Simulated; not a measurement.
## YSb (model cell, started as CsCl type): phonon inputs changed

Aim: a phonon run on YSb (model cell, started as CsCl type) at the usual settings, then tests of other inputs against it.

Calculated with an electronic-structure code; DFT PBE, scalar-relativistic, plane waves, PAW.

Most raw output is cut from this account.

The structure was built from a prototype and need not be the compound's stable phase.

### 1. The starting structure

The structure is cubic, space group Pm-3m (No. 221). Conventional cell: a = 3.802 Å, b = 3.802 Å, c = 3.802 Å, α = 90.00°, β = 90.00°, γ = 90.00°. Nearest to Y lie 8 Sb at 3.29 Å. Sb has 8 Y at 3.29 Å nearest. Farther neighbours are not listed.

### 2. Modes at Γ

The cell comes from relaxations at this level that are not shown. The zone centre comes first: it holds the modes that light can see, as far as symmetry allows. No field response is asked, since the mesh shows no gap.

The input, input.yaml:

```yaml
crystal:
  lattice:
    - [3.8018318259, 0.0, 0.0]
    - [0.0, 3.8018318259, 0.0]
    - [0.0, 0.0, 3.8018318259]
  atoms:
    - { symbol: "Y", position: [0.0, 0.0, 0.0] }
    - { symbol: Sb, position: [0.5, 0.5, 0.5] }
kpoints:
  mp_grid: { grid: [12, 12, 12] }
hamiltonian:
  xc: pbe
scf:
  occupations: { method: methfessel_paxton, width: 0.2 }
output:
  eigenvalues: true
phonons:
  method: dfpt
```

On the command line:

```bash
$ dft run input.yaml --threads 4 --pin off --max-ram 7168MiB --backend cpu --events-out ev --progress --plain --runs-dir out
```

Elapsed: 14 s, on 4 threads of Arm Neoverse V1, shared host; peak memory 0.82 GiB; 53 s of CPU time.

Numbers from this step:

| Property | Result |
| --- | --- |
| volume per atom | 27.48 Å³ |
| gap on the k-mesh | 0 eV |
| sum-rule residual before enforcement | 2.58e-5 eV/Å² |
| point group | m-3m |
| highest optical mode at the zone centre (no LO-TO term) | 96.28 cm⁻¹ |
| lowest optical zone-centre mode | 96.28 cm⁻¹ |

Patterns of degenerate modes are one choice out of their space. Modes at Γ, with each element's share of the kinetic energy:

```csv
mode,frequency (cm⁻¹),symmetry,Y %,Sb %
1,0.0,acoustic,42,58
2,0.0,acoustic,42,58
3,0.0,acoustic,42,58
4,96.3,T1u,58,42
5,96.3,T1u,58,42
6,96.3,T1u,58,42
```

Displacements in mode 6 (96.3 cm⁻¹), the largest set to 1:
```
Y1   0.00  0.00  1.00
Sb2  0.00  0.00 -0.73
```

Before it was imposed, the acoustic sum rule was missed by 2.6e-5 eV/Å². Small misses are needed for a sound result but don't prove that mesh and cutoff are converged. The lowest optical mode is real, 96.3 cm⁻¹.

### 3. Phonons on a q mesh

Stability and thermal properties need the whole zone. Linear response on a 4×4×4 q mesh gives force constants as far as a supercell of that size would.

Edit input.yaml of step 2 so:

```diff
@@ -18 +18,8 @@
   method: dfpt
+  qmesh: [4, 4, 4]
+  temperatures: { t_max: 1000, t_step: 50 }
+  qpath:
+    path:
+      - [[0.0, 0.0, 0.0], [0.0, 0.5, 0.0], [0.5, 0.5, 0.0], [0.0, 0.0, 0.0], [0.5, 0.5, 0.5], [0.0, 0.5, 0.0]]
+      - [[0.5, 0.5, 0.5], [0.5, 0.5, 0.0]]
+    npoints: 10
```

Elapsed: 7.2 min, on 4 threads; peak memory 2.3 GiB.

Numbers from this step:

```yaml
sum_rule_residual_before_enforcement: 1.26e-5 eV/Å²
lowest_frequency_on_the_path: -80.13 cm⁻¹
highest_frequency_on_the_path_or_at_a_solved_wavevector: 141.7 cm⁻¹
lowest_mode_on_the_q_mesh_acoustic_modes_at_gamma_apart: -80.13 cm⁻¹
```

Frequencies (cm⁻¹) solved at each irreducible wavevector; negative means imaginary. Frequencies by wavevector, by row:

```csv
q in reciprocal lattice units,star,mode 1,mode 2,mode 3,mode 4,mode 5,mode 6
0 0 0,1,0,0,0,96.3,96.3,96.3
0 0 0.25,6,-50.1,-50.1,79.8,80.2,80.2,113.5
0 0 -0.5,3,-72.9,-72.9,59.2,59.2,113.2,120.2
0 0.25 0.25,12,-51,56.6,76.3,79.1,92.3,127.8
0 0.25 -0.5,12,-43.9,53.7,69.7,71.1,118.3,135.9
0 -0.5 -0.5,3,-80.1,-45.4,59,59,141.3,141.3
0.25 0.25 0.25,8,53,53,76.4,100.4,112.3,112.3
0.25 0.25 -0.5,12,59.9,67.8,73.5,85,119.3,135.7
0.25 -0.5 -0.5,6,73.1,77.7,77.7,85.3,132.7,132.7
-0.5 -0.5 -0.5,1,93.5,93.5,93.5,114.4,114.4,114.4
```

Symmetry leaves 10 wavevectors to solve. The lowest mode among them, the acoustic zeros apart, lies at q = (0, -0.5, -0.5) and is imaginary, 80.1i cm⁻¹, so the energy falls along it.

### 4. Test: a path without a q mesh

The change under test: a path without a q mesh. Against the base run the input also has a cap on SCF iterations.

input.yaml, the sections that differ from step 3:

```yaml
scf:
  occupations: { method: methfessel_paxton, width: 0.2 }
  max_iter: 100
phonons:
  method: dfpt
  qpath: { path: [[0, 0, 0], [0.5, 0, 0]], npoints: 10 }
# crystal, kpoints, hamiltonian, output: as in step 3
```

Wall time 0.03 s (4 threads); peak memory 0.031 GiB.

The program refused the input before any cycle.

The program's message: “Error: invalid value for `phonons.qpath`: set with method: dfpt but no qmesh — the dispersion is interpolated from the force constants that qmesh's solves give; without qmesh the run has at most the z …”

The fault put into the input: a path without a q mesh.

### 5. Test: SCF threshold 1e-07 eV

The change under test: SCF threshold 1e-07 eV. Left out, the threshold of a response run is 1e-10 eV or tighter, since second derivatives need a tighter ground state than energies do; the typed value is looser. Against the base run the input also has a 2×2×2 q mesh.

input.yaml, the sections that differ from step 4:

```yaml
scf:
  occupations: { method: methfessel_paxton, width: 0.2 }
  convergence: { dr2_threshold: 1.0e-07 }
phonons:
  method: dfpt
  qmesh: [2, 2, 2]
  temperatures: { t_max: 1000, t_step: 50 }
  qpath:
    path:
      - [[0.0, 0.0, 0.0], [0.0, 0.5, 0.0], [0.5, 0.5, 0.0], [0.0, 0.0, 0.0], [0.5, 0.5, 0.5], [0.0, 0.5, 0.0]]
      - [[0.5, 0.5, 0.5], [0.5, 0.5, 0.0]]
    npoints: 10
# crystal, kpoints, hamiltonian, output: as in step 4
```

It took 89 s on 4 threads; peak memory 1.1 GiB.

Numbers from this step:

| Quantity | Value |
| --- | --- |
| sum-rule residual before enforcement | 0.002809 eV/Å² |
| highest frequency on the path or at a solved wavevector | 141.3 cm⁻¹ |

Frequencies (cm⁻¹) solved at each irreducible wavevector; negative means imaginary. Frequencies by wavevector, by row:

```csv
q in reciprocal lattice units,star,mode 1,mode 2,mode 3,mode 4,mode 5,mode 6
0 0 0,1,0,0,0,96.3,96.3,96.3
0 0 -0.5,3,-72.9,-72.9,59.2,59.2,113.2,120.2
0 -0.5 -0.5,3,-80.1,-45.4,59,59,141.3,141.3
-0.5 -0.5 -0.5,1,93.5,93.5,93.5,114.4,114.4,114.4
```

Patterns of degenerate modes are one choice out of their space. Modes at Γ, with each element's share of the kinetic energy:

```csv
mode,frequency (cm⁻¹),symmetry,Y %,Sb %
1,0.0,acoustic,42,58
2,0.0,acoustic,42,58
3,0.0,acoustic,42,58
4,96.3,T1u,58,42
5,96.3,T1u,58,42
6,96.3,T1u,58,42
```

With SCF threshold 1e-07 eV the modes at Γ move by less than 0.1 cm⁻¹.

### 6. Test: Gaussian smearing 0.01 eV

The change under test: Gaussian smearing 0.01 eV. Smearing changes how the states near the Fermi level or the gap screen a displacement. Against the base run the input also has a 2×2×2 q mesh.

Edit input.yaml of step 5 so:

```diff
@@ -13,4 +13,3 @@
 scf:
-  occupations: { method: methfessel_paxton, width: 0.2 }
-  convergence: { dr2_threshold: 1.0e-07 }
+  occupations: { method: gaussian, width: 0.01 }
 output:
```

The job ended after 71 s (4 threads; peak memory 1 GiB).

Numbers from this step:

```yaml
sum_rule_residual_before_enforcement: 1.93e-5 eV/Å²
lowest_frequency_on_the_path: -108.3 cm⁻¹
highest_frequency_on_the_path_or_at_a_solved_wavevector: 139.8 cm⁻¹
highest_optical_mode_at_the_zone_centre_no_lo_to_term: 49.83 cm⁻¹
lowest_optical_zone_centre_mode: 49.83 cm⁻¹
lowest_mode_on_the_q_mesh_acoustic_modes_at_gamma_apart: -108.3 cm⁻¹
```

Frequencies (cm⁻¹) solved at each irreducible wavevector; negative means imaginary. Frequencies by wavevector, by row:

```csv
q in reciprocal lattice units,star,mode 1,mode 2,mode 3,mode 4,mode 5,mode 6
0 0 0,1,0,0,0,49.8,49.8,49.8
0 0 -0.5,3,-77.5,-77.5,55.5,55.5,116.5,133.9
0 -0.5 -0.5,3,-108.3,-88.5,48.2,48.2,139.8,139.8
-0.5 -0.5 -0.5,1,96.4,96.4,96.4,116.8,116.8,116.8
```

Patterns of degenerate modes are one choice out of their space. The modes at Γ (shares of kinetic energy by element, %):

```csv
mode,frequency (cm⁻¹),symmetry,Y %,Sb %
1,0.0,acoustic,42,58
2,0.0,acoustic,42,58
3,0.0,acoustic,42,58
4,49.8,T1u,58,42
5,49.8,T1u,58,42
6,49.8,T1u,58,42
```

With Gaussian smearing 0.01 eV the modes at Γ move by up to 46.5 cm⁻¹.

### 7. What came out

```
highest optical mode at the zone centre (no LO-TO term), base                      : 96.3 cm⁻¹
lowest optical zone-centre mode, base                                              : 96.3 cm⁻¹
highest optical mode at the zone centre (no LO-TO term), SCF threshold 1e-07 eV    : 96.3 cm⁻¹
lowest optical zone-centre mode, SCF threshold 1e-07 eV                            : 96.3 cm⁻¹
highest optical mode at the zone centre (no LO-TO term), Gaussian smearing 0.01 eV : 49.8 cm⁻¹
lowest optical zone-centre mode, Gaussian smearing 0.01 eV                         : 49.8 cm⁻¹
```

What this shows: Of the tests that ran, the largest move (46.5 cm⁻¹) comes with Gaussian smearing 0.01 eV. With a path without a q mesh the run was refused at the start: a path without a q mesh. With SCF threshold 1e-07 eV the modes at Γ move by less than 0.1 cm⁻¹. With Gaussian smearing 0.01 eV the modes at Γ move by up to 46.5 cm⁻¹. The base run itself has imaginary modes: it ran to its end, but the structure is not a minimum. With no gap, or one that is small against the smearing, the frequencies hang on the k mesh and the smearing, most of all near Kohn anomalies. Spin-orbit coupling is left out, which can matter for the heavy elements here. A phonon run warned that its eigensolver left some bands unconverged in a pass. The starting cell was built on a prototype and not taken from a measurement, so the phase need not exist. These are harmonic frequencies at zero temperature: anharmonic shifts, linewidths and thermal expansion are left out.

[Logs are printed without paths, hosts, clocks, repeated set-up lines and the standing remarks that a program may print on its own settings, such as how far it seeks lower states.]

[Hosts, paths, dates, database ids (printed as entryN), source tags and the programs' standing remarks are cut or masked in the printed files.]
